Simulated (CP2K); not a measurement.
# NEXAFS of phosphoric acid from linear-response TDDFT, part 2 of 2

Aim: the absorption lines of gas-phase phosphoric acid (P L₂,₃ and O K edges), atom by atom, and how they depend on functional, basis and the core-level correction.

CP2K 2026.2; core excitations of phosphoric acid by linear-response TDDFT with core-valence separation.

So far. Step 2 (Geometry): The optimisation converged. Bond lengths (Å): O1–P2 1.596, P2–O3 1.598, P2–O4 1.598, P2–O5 1.471, O–H 0.974. Step 4 (GW2X correction, P L₂,₃ edge): The lowest line over the strength cut lies at 139.65 eV, against 135.83 eV (PBEh(45%), aug-cc-pVDZ).

**5. O K edge, PBEh(45%), aug-cc-pVDZ**

Level of this step: core excitations by linear-response TDDFT with core-valence separation, all-electron GAPW, PBEh(45%) (CP2K).

One atom of each bonding pattern is excited: O1 (bonded to P and H), counted 3 times and O5 (bonded to P).

Contents of run.inp:

```
&GLOBAL
  PROJECT mol
  RUN_TYPE ENERGY
  PRINT_LEVEL LOW
  PREFERRED_DIAG_LIBRARY SCALAPACK
&END GLOBAL
&FORCE_EVAL
  &DFT
    BASIS_SET_FILE_NAME EMSL_BASIS_SETS
    POTENTIAL_FILE_NAME POTENTIAL
    AUTO_BASIS RI_XAS MEDIUM
    CHARGE 0
    &MGRID
      CUTOFF 300
      REL_CUTOFF 50
      NGRIDS 5
    &END MGRID
    &QS
      METHOD GAPW
    &END QS
    &POISSON
      PERIODIC NONE
      PSOLVER WAVELET
    &END POISSON
    &SCF
      SCF_GUESS ATOMIC
      EPS_SCF 1.0E-07
      MAX_SCF 60
    &END SCF
    &XC
      &XC_FUNCTIONAL
        &HYB_GGA_XC_PBEH
          _BETA 0.45
        &END HYB_GGA_XC_PBEH
      &END XC_FUNCTIONAL
      &HF
        FRACTION 0.45
        &MEMORY
          MAX_MEMORY 3600
        &END MEMORY
      &END HF
    &END XC
    &XAS_TDP
      &DONOR_STATES
        DEFINE_EXCITED BY_INDEX
        ATOM_LIST 1 5
        STATE_TYPES 1s 1s
        N_SEARCH 9
        LOCALIZE
      &END DONOR_STATES
      TAMM_DANCOFF T
      N_EXCITED 30
      GRID O 150 200
      &KERNEL
        RI_REGION 3
        &XC_FUNCTIONAL
          &HYB_GGA_XC_PBEH
            _BETA 0.45
          &END HYB_GGA_XC_PBEH
        &END XC_FUNCTIONAL
        &EXACT_EXCHANGE
          FRACTION 0.45
        &END EXACT_EXCHANGE
      &END KERNEL
    &END XAS_TDP
    &LOCALIZE
    &END LOCALIZE
  &END DFT
  &SUBSYS
    &CELL
      ABC 11 11 11
      PERIODIC NONE
    &END CELL
    &TOPOLOGY
      &CENTER_COORDINATES
      &END CENTER_COORDINATES
    &END TOPOLOGY
    &COORD
      O    -0.940376   -0.906974   -0.815384
      P    -0.083360    0.085294    0.095044
      O     0.986563   -0.905907    0.748356
      O     0.804713    0.840148   -0.997719
      O    -0.847401    0.931906    1.023624
      H    -1.798012   -0.508606   -1.049574
      H     0.695890   -1.197940    1.630994
      H     1.181982    1.662078   -0.635341
    &END COORD
    &KIND O
      BASIS_SET aug-cc-pVDZ
      POTENTIAL ALL
    &END KIND
    &KIND P
      BASIS_SET aug-cc-pVDZ
      POTENTIAL ALL
    &END KIND
    &KIND H
      BASIS_SET aug-cc-pVDZ
      POTENTIAL ALL
    &END KIND
  &END SUBSYS
&END FORCE_EVAL
```

The run is started by

```console
> OMP_NUM_THREADS=2 cp2k.psmp -i run.inp -o run.out
```

Numbers of over 12 decimals in the logs are rounded to 6 here.

What it wrote:

```text
 [... SCF ...]
 Total energy:                                              -643.784819
 [...]
  # Start of calculations for donor state of type 1s for atom   1 of kind O
    The following localized MO(s) have been associated with the donor state(s)
    based on the overlap with the components of a minimal STO basis:
                                             Spin   MO index     overlap(sum)
                                                1          4          0.99752
[...]
Mulliken population analysis retricted to the associated MO(s) yields:
                                                  Spin  MO index     charge
                                                     1         5      0.997
    Calculations done:
    First singlet XAS excitation energy (eV):                529.628931
  !===========================================================================!
  !     End of TDDFPT driven X-rays absorption spectroscopy calculations      !
  !===========================================================================!
 ENERGY| Total FORCE_EVAL ( QS ) energy [hartree]           -643.784819
```

The job ended after 32 s (2 threads of Arm Neoverse V2, shared host; peak memory 1.4 GiB; 55 s of CPU time).

146 basis functions. The leading line of an atom is its first one with 35 % of the strongest within 2.5 eV of its lowest line over the strength cut. The first lines with a strength over 0.0015, states within 0.01 eV together:

```tsv
atom	energy (eV)	states	strength, one atom
O1 (bonded to P and H), 3 alike	530.86	1	0.0160
	532.50	1	0.0196
	533.16	1	0.0095
	533.73	1	0.0191
	534.05	1	0.0070
	534.20	1	0.0068
	534.66	1	0.0020
O5 (bonded to P)	529.63	1	0.0064
	530.63	2	0.0281
	531.49	1	0.0226
	531.90	1	0.0019
	532.05	2	0.0242
	532.81	1	0.0020
	532.83	1	0.0020
```

On this uncorrected scale the thresholds (GW2X ionisation energy less its shift, from the run below) lie at O1 534.4 and O5 532.3 eV; lines above them are discretised continuum.

Broadened with Gaussians of full width 0.5 eV, alike atoms added (oscillator strength per eV; rows of zeros left out):

```tsv
E (eV)	sum	O1	O5
529.25	0.002	0.000	0.002
529.50	0.010	0.000	0.010
529.75	0.010	0.000	0.010
530.00	0.003	0.000	0.003
530.25	0.012	0.002	0.010
530.50	0.064	0.021	0.042
530.75	0.124	0.078	0.046
531.00	0.088	0.072	0.016
531.25	0.040	0.017	0.023
531.50	0.045	0.001	0.044
531.75	0.040	0.000	0.039
532.00	0.057	0.007	0.049
532.25	0.087	0.056	0.031
532.50	0.118	0.110	0.008
532.75	0.071	0.063	0.007
533.00	0.054	0.048	0.007
533.25	0.063	0.058	0.005
533.50	0.084	0.077	0.007
533.75	0.139	0.127	0.012
534.00	0.119	0.111	0.008
534.25	0.075	0.070	0.005
534.50	0.040	0.031	0.008
534.75	0.038	0.034	0.004
535.00	0.045	0.044	0.001
535.25	0.048	0.048	0.000
535.50	0.045	0.045	0.000
535.75	0.031	0.028	0.003
536.00	0.032	0.025	0.006
536.25	0.027	0.020	0.007
536.50	0.020	0.015	0.005
536.75	0.016	0.008	0.008
537.00	0.017	0.005	0.012
537.25	0.023	0.014	0.009
537.50	0.022	0.018	0.004
537.75	0.013	0.012	0.001
538.00	0.020	0.020	0.000
538.25	0.024	0.022	0.002
538.50	0.022	0.015	0.007
538.75	0.023	0.018	0.005
539.00	0.022	0.021	0.002
539.25	0.022	0.016	0.005
```

**6. GW2X correction, O K edge**

Changed: GW2X switched on. The orbitals of the earlier run with this functional and basis are copied in, so most of the SCF is skipped.

Edit run.inp of step 5 so:

```diff
@@ -25,3 +25,3 @@
     &SCF
-      SCF_GUESS ATOMIC
+      SCF_GUESS RESTART
       EPS_SCF 1.0E-07
@@ -64,2 +64,4 @@
       &END KERNEL
+      &GW2X
+      &END GW2X
     &END XAS_TDP
```

What it wrote:

```text
 [... SCF ...]
 Total energy:                                              -643.784819
 [...]
  # Start of calculations for donor state of type 1s for atom   1 of kind O
    The following localized MO(s) have been associated with the donor state(s)
    based on the overlap with the components of a minimal STO basis:
                                             Spin   MO index     overlap(sum)
                                                1          4          0.99752
[...]
4                        0.000091
      Final GW2X shift for this donor MO (eV):   4.589191
    Calculations done:
    First singlet XAS excitation energy (eV):                534.218124
    Ionization potentials for XPS (GW2X):                    536.839925
  !===========================================================================!
  !     End of TDDFPT driven X-rays absorption spectroscopy calculations      !
  !===========================================================================!
 ENERGY| Total FORCE_EVAL ( QS ) energy [hartree]           -642.074950
```

Elapsed: 16 s, on 2 threads; peak memory 1.4 GiB.

The closing ENERGY line (-642.075 Ha) differs from the SCF total energy (-643.785 Ha); it is printed after the GW2X step and isn't used here.

Against PBEh(45%) in aug-cc-pVDZ, the leading lines move by +5.47 eV (O1, to 536.33) and +4.60 eV (O5, to 535.23).

```tsv
atom	GW2X shift (eV)	core ionisation energy (eV)	leading line (eV)	term value (eV)
O1	5.47	539.90	536.33	3.57
O5	4.59	536.84	535.23	1.61
```

**7. Another functional, P L₂,₃ edge**

Changed: functional from PBEh(45%) to PBEh(60%).

Contents of run.inp:

```
&GLOBAL
  PROJECT mol
  RUN_TYPE ENERGY
  PRINT_LEVEL LOW
  PREFERRED_DIAG_LIBRARY SCALAPACK
&END GLOBAL
&FORCE_EVAL
  &DFT
    BASIS_SET_FILE_NAME EMSL_BASIS_SETS
    POTENTIAL_FILE_NAME POTENTIAL
    AUTO_BASIS RI_XAS MEDIUM
    CHARGE 0
    &MGRID
      CUTOFF 300
      REL_CUTOFF 50
      NGRIDS 5
    &END MGRID
    &QS
      METHOD GAPW
    &END QS
    &POISSON
      PERIODIC NONE
      PSOLVER WAVELET
    &END POISSON
    &SCF
      SCF_GUESS ATOMIC
      EPS_SCF 1.0E-07
      MAX_SCF 60
    &END SCF
    &RELATIVISTIC
      METHOD ZORA
      ZORA_TYPE MP
      TRANSFORMATION ATOM
    &END RELATIVISTIC
    &XC
      &XC_FUNCTIONAL
        &HYB_GGA_XC_PBEH
          _BETA 0.60
        &END HYB_GGA_XC_PBEH
      &END XC_FUNCTIONAL
      &HF
        FRACTION 0.6
        &MEMORY
          MAX_MEMORY 3600
        &END MEMORY
      &END HF
    &END XC
    &XAS_TDP
      &DONOR_STATES
        DEFINE_EXCITED BY_INDEX
        ATOM_LIST 2
        STATE_TYPES 2p
        N_SEARCH 9
        LOCALIZE
      &END DONOR_STATES
      TAMM_DANCOFF T
      N_EXCITED 16
      EXCITATIONS RCS_SINGLET
      EXCITATIONS RCS_TRIPLET
      SOC
      GRID P 150 200
      &KERNEL
        RI_REGION 3
        &XC_FUNCTIONAL
          &HYB_GGA_XC_PBEH
            _BETA 0.60
          &END HYB_GGA_XC_PBEH
        &END XC_FUNCTIONAL
        &EXACT_EXCHANGE
          FRACTION 0.6
        &END EXACT_EXCHANGE
      &END KERNEL
    &END XAS_TDP
    &LOCALIZE
    &END LOCALIZE
  &END DFT
  &SUBSYS
    &CELL
      ABC 11 11 11
      PERIODIC NONE
    &END CELL
    &TOPOLOGY
      &CENTER_COORDINATES
      &END CENTER_COORDINATES
    &END TOPOLOGY
    &COORD
      O    -0.940376   -0.906974   -0.815384
      P    -0.083360    0.085294    0.095044
      O     0.986563   -0.905907    0.748356
      O     0.804713    0.840148   -0.997719
      O    -0.847401    0.931906    1.023624
      H    -1.798012   -0.508606   -1.049574
      H     0.695890   -1.197940    1.630994
      H     1.181982    1.662078   -0.635341
    &END COORD
    &KIND O
      BASIS_SET aug-cc-pVDZ
      POTENTIAL ALL
    &END KIND
    &KIND P
      BASIS_SET aug-cc-pVDZ
      POTENTIAL ALL
    &END KIND
    &KIND H
      BASIS_SET aug-cc-pVDZ
      POTENTIAL ALL
    &END KIND
  &END SUBSYS
&END FORCE_EVAL
```

What it wrote:

```text
 [... SCF ...]
 Total energy:                                              -645.247591
 [...]
  # Start of calculations for donor state of type 2p for atom   2 of kind P
    The following localized MO(s) have been associated with the donor state(s)
    based on the overlap with the components of a minimal STO basis:
                                             Spin   MO index     overlap(sum)
                                                1          7          1.72269
[...]
1         9      1.001
    Calculations done:
    First singlet XAS excitation energy (eV):                139.208238
    First triplet XAS excitation energy (eV):                138.878777
    First SOC XAS excitation energy (eV):                    138.615601
  !===========================================================================!
  !     End of TDDFPT driven X-rays absorption spectroscopy calculations      !
  !===========================================================================!
 ENERGY| Total FORCE_EVAL ( QS ) energy [hartree]           -645.247591
```

The job ended after 31 s (2 threads; peak memory 1.3 GiB; 54 s of CPU time).

The lowest line over the strength cut lies at 138.80 eV, against 135.83 eV (PBEh(45%), aug-cc-pVDZ).

**8. Another functional, O K edge**

Changed: functional from PBEh(45%) to PBE.

Edit run.inp of step 5 so:

```diff
@@ -31,12 +31,5 @@
       &XC_FUNCTIONAL
-        &HYB_GGA_XC_PBEH
-          _BETA 0.45
-        &END HYB_GGA_XC_PBEH
+        &PBE
+        &END PBE
       &END XC_FUNCTIONAL
-      &HF
-        FRACTION 0.45
-        &MEMORY
-          MAX_MEMORY 3600
-        &END MEMORY
-      &END HF
     &END XC
@@ -56,9 +49,5 @@
         &XC_FUNCTIONAL
-          &HYB_GGA_XC_PBEH
-            _BETA 0.45
-          &END HYB_GGA_XC_PBEH
+          &PBE
+          &END PBE
         &END XC_FUNCTIONAL
-        &EXACT_EXCHANGE
-          FRACTION 0.45
-        &END EXACT_EXCHANGE
       &END KERNEL
```

What it wrote:

```text
 [... SCF ...]
 Total energy:                                              -643.731117
 [...]
  # Start of calculations for donor state of type 1s for atom   1 of kind O
    The following localized MO(s) have been associated with the donor state(s)
    based on the overlap with the components of a minimal STO basis:
                                             Spin   MO index     overlap(sum)
                                                1          4          0.99663
[...]
Mulliken population analysis retricted to the associated MO(s) yields:
                                                  Spin  MO index     charge
                                                     1         5      0.996
    Calculations done:
    First singlet XAS excitation energy (eV):                508.759811
  !===========================================================================!
  !     End of TDDFPT driven X-rays absorption spectroscopy calculations      !
  !===========================================================================!
 ENERGY| Total FORCE_EVAL ( QS ) energy [hartree]           -643.731117
```

Wall time 21 s (2 threads); peak memory 0.99 GiB.

Against PBEh(45%) in aug-cc-pVDZ, the leading line moves by -18.97 eV, to 511.89 eV; the strength of O1's goes from 0.0160 to 0.0049, so the two may not be the same state. For O5 the rule picks another line of the list in the two runs, so no shift is given.

**9. Another basis, P L₂,₃ edge**

Changed: basis from aug-cc-pVDZ to 6-31G*.

Contents of run.inp:

```
&GLOBAL
  PROJECT mol
  RUN_TYPE ENERGY
  PRINT_LEVEL LOW
  PREFERRED_DIAG_LIBRARY SCALAPACK
&END GLOBAL
&FORCE_EVAL
  &DFT
    BASIS_SET_FILE_NAME EMSL_BASIS_SETS
    POTENTIAL_FILE_NAME POTENTIAL
    AUTO_BASIS RI_XAS MEDIUM
    CHARGE 0
    &MGRID
      CUTOFF 300
      REL_CUTOFF 50
      NGRIDS 5
    &END MGRID
    &QS
      METHOD GAPW
    &END QS
    &POISSON
      PERIODIC NONE
      PSOLVER WAVELET
    &END POISSON
    &SCF
      SCF_GUESS ATOMIC
      EPS_SCF 1.0E-07
      MAX_SCF 60
    &END SCF
    &RELATIVISTIC
      METHOD ZORA
      ZORA_TYPE MP
      TRANSFORMATION ATOM
    &END RELATIVISTIC
    &XC
      &XC_FUNCTIONAL
        &HYB_GGA_XC_PBEH
          _BETA 0.45
        &END HYB_GGA_XC_PBEH
      &END XC_FUNCTIONAL
      &HF
        FRACTION 0.45
        &MEMORY
          MAX_MEMORY 3600
        &END MEMORY
      &END HF
    &END XC
    &XAS_TDP
      &DONOR_STATES
        DEFINE_EXCITED BY_INDEX
        ATOM_LIST 2
        STATE_TYPES 2p
        N_SEARCH 9
        LOCALIZE
      &END DONOR_STATES
      TAMM_DANCOFF T
      N_EXCITED 16
      EXCITATIONS RCS_SINGLET
      EXCITATIONS RCS_TRIPLET
      SOC
      GRID P 150 200
      &KERNEL
        RI_REGION 3
        &XC_FUNCTIONAL
          &HYB_GGA_XC_PBEH
            _BETA 0.45
          &END HYB_GGA_XC_PBEH
        &END XC_FUNCTIONAL
        &EXACT_EXCHANGE
          FRACTION 0.45
        &END EXACT_EXCHANGE
      &END KERNEL
    &END XAS_TDP
    &LOCALIZE
    &END LOCALIZE
  &END DFT
  &SUBSYS
    &CELL
      ABC 11 11 11
      PERIODIC NONE
    &END CELL
    &TOPOLOGY
      &CENTER_COORDINATES
      &END CENTER_COORDINATES
    &END TOPOLOGY
    &COORD
      O    -0.940376   -0.906974   -0.815384
      P    -0.083360    0.085294    0.095044
      O     0.986563   -0.905907    0.748356
      O     0.804713    0.840148   -0.997719
      O    -0.847401    0.931906    1.023624
      H    -1.798012   -0.508606   -1.049574
      H     0.695890   -1.197940    1.630994
      H     1.181982    1.662078   -0.635341
    &END COORD
    &KIND O
      BASIS_SET 6-31G*
      POTENTIAL ALL
    &END KIND
    &KIND P
      BASIS_SET 6-31G*
      POTENTIAL ALL
    &END KIND
    &KIND H
      BASIS_SET 6-31G*
      POTENTIAL ALL
    &END KIND
  &END SUBSYS
&END FORCE_EVAL
```

What it wrote:

```text
 [... SCF ...]
 Total energy:                                              -645.155974
 [...]
  # Start of calculations for donor state of type 2p for atom   2 of kind P
    The following localized MO(s) have been associated with the donor state(s)
    based on the overlap with the components of a minimal STO basis:
                                             Spin   MO index     overlap(sum)
                                                1          7          1.72077
[...]
1         9      1.000
    Calculations done:
    First singlet XAS excitation energy (eV):                136.227219
    First triplet XAS excitation energy (eV):                135.906699
    First SOC XAS excitation energy (eV):                    135.645356
  !===========================================================================!
  !     End of TDDFPT driven X-rays absorption spectroscopy calculations      !
  !===========================================================================!
 ENERGY| Total FORCE_EVAL ( QS ) energy [hartree]           -645.155974
```

Elapsed: 16 s, on 2 threads; peak memory 1 GiB.

The lowest line over the strength cut lies at 135.83 eV, against 135.83 eV (PBEh(45%), aug-cc-pVDZ).

```tsv
atom	energy (eV)	states	strength, one atom
P2 (bonded to 4 O)	135.83	3	0.0150
	136.59	2	0.0071
	136.61	2	0.0039
	136.63	2	0.0056
```

**10. Another basis, O K edge**

Changed: basis from aug-cc-pVDZ to pc-1.

Edit run.inp of step 5 so:

```diff
@@ -88,3 +88,3 @@
     &KIND O
-      BASIS_SET aug-cc-pVDZ
+      BASIS_SET pc-1
       POTENTIAL ALL
@@ -92,3 +92,3 @@
     &KIND P
-      BASIS_SET aug-cc-pVDZ
+      BASIS_SET pc-1
       POTENTIAL ALL
@@ -96,3 +96,3 @@
     &KIND H
-      BASIS_SET aug-cc-pVDZ
+      BASIS_SET pc-1
       POTENTIAL ALL
```

What it wrote:

```text
 [... SCF ...]
 Total energy:                                              -643.672361
 [...]
  # Start of calculations for donor state of type 1s for atom   1 of kind O
    The following localized MO(s) have been associated with the donor state(s)
    based on the overlap with the components of a minimal STO basis:
                                             Spin   MO index     overlap(sum)
                                                1          4          0.99905
[...]
Mulliken population analysis retricted to the associated MO(s) yields:
                                                  Spin  MO index     charge
                                                     1         5      0.999
    Calculations done:
    First singlet XAS excitation energy (eV):                529.494470
  !===========================================================================!
  !     End of TDDFPT driven X-rays absorption spectroscopy calculations      !
  !===========================================================================!
 ENERGY| Total FORCE_EVAL ( QS ) energy [hartree]           -643.672361
```

Elapsed: 17 s, on 2 threads; peak memory 1.1 GiB; 28 s of CPU time.

Against PBEh(45%) in aug-cc-pVDZ, the leading lines move by -0.42 eV (O1, to 530.44) and +0.13 eV (O5, to 530.76); the strength of O1's goes from 0.0160 to 0.0200. The next line of O1 over the strength cut lies 1.88 eV higher, against 1.64.

```tsv
atom	energy (eV)	states	strength, one atom
O1 (bonded to P and H), 3 alike	530.44	1	0.0200
	532.32	1	0.0347
	533.73	1	0.0097
	533.88	1	0.0131
O5 (bonded to P)	529.49	1	0.0162
	530.76	2	0.0492
	531.55	1	0.0141
	532.34	2	0.0117
```

**11. The P L₂,₃ edge level by level**

```tsv
level	exact exchange (%)	P2 (eV)
PBEh(45%)	45	135.8
PBEh(60%)	60	138.8
PBEh(45%) + GW2X	45	139.7
```

First maxima of the broadened partial spectra.

**12. The O K edge level by level**

```tsv
level	exact exchange (%)	O1 (eV)	O5 (eV)
PBE	0	511.89	509.73
PBEh(45%)	45	530.86	530.63*
PBEh(45%) + GW2X	45	536.33	535.23*
```

Leading lines; a star marks one with a weaker line over the strength cut below it.

**13. Outcome**

```
O 1s ionisation energy, PBEh(45%) + GW2X     : O1 539.90 and O5 536.84 eV
P L₂,₃ edge, leading lines, PBEh(45%) + GW2X : P2 139.65 eV
O K edge, leading lines, PBEh(45%) + GW2X    : O1 536.33 eV and O5 535.23 eV
```

In words: At the O K edge the leading line of O1 moves from 511.9 eV (PBE) to 530.9 eV (PBEh(45%)); with GW2X it lies at 536.3 eV (PBEh(45%)). At PBEh(45%) + GW2X the leading lines run from O5 (bonded to P) to O1 (bonded to P and H) over 1.10 eV. Lines are vertical, at one geometry, with no vibrational structure. GW2X ionisation energies and lines can be off by 1 to 2 eV either way, and a good line position may hide errors that cancel. Rydberg lines, and the discretised continuum above threshold, depend on the basis and the box.

[Banner, clock and machine lines of the logs are left out without a mark of their own.]

[Logs are printed without paths, hosts, clocks, repeated set-up lines and the standing remarks that a program may print on its own settings, such as how far it seeks lower states.]

[Hosts, paths, dates, database ids (printed as entryN), source tags and the programs' standing remarks are cut or masked in the printed files.]
